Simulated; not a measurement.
Computed results, one entry a study.

### Re(0001) + 4 layers Os(0001) / 4.0 Å vacuum / Re(0001) under bias

The cell holds 26 atoms: 22 Re and 4 Os. Cell: a = 2.761 Å, b = 2.761 Å, c = 71.111 Å, α = 90.0°, β = 90.0°, γ = 120.0°. It derives from Re and Os. Regions: left lead, 15 atoms (11 Re and 4 Os); right lead, 11 atoms (11 Re). Vacuum lies along c.

```yaml
method: plane-wave DFT, PBE, PAW files; density and current solved under bias between two reservoirs (Landauer), atoms on ideal sites; PAW set soft_1 (and 1 further level or step)
program: unnamed code
settings_of_one_run: cutoff 420 eV, 8×8×1 k-mesh, Fermi-Dirac occupations, smearing width 0.1 eV, lead face Re(0001), overlayer Os(0001), overlayer layers 4, gap 4 A, plane to plane, PAW set soft 1
cost: 1 run, 25 min in all on 4 threads of Arm Neoverse V1, shared host (the runs of this entry)
notes: The program’s warnings: xc potential rough in thin density. Spin-orbit coupling is left out, which matters for Os and Re. 1 further run is left out: refused by the program, or repeats without effect or without named leads.
conductance_at_0_v: 1.4e14 S/m²
current_density_at_minus_1_v: -1.32e14 A/m²
current_density_at_minus_0p5_v: -5.72e13 A/m²
current_density_at_0p5_v: 8.65e13 A/m²
current_density_at_1_v: 1.70e14 A/m²
voltage_drop_at_1_v: 0.905 V
```

The junction passes 1.7e14 A/m² at 1 V and has a conductance of 1.4e14 S/m² at 0 V. With 0.12 G0 per surface cell the junction lies between tunnelling and contact.

[Logs are printed without paths, hosts, clocks, repeated set-up lines and the standing remarks that a program may print on its own settings, such as how far it seeks lower states.]

[Hosts, paths, dates, database ids (printed as entryN), source tags and the programs' standing remarks are cut or masked in the printed files.]
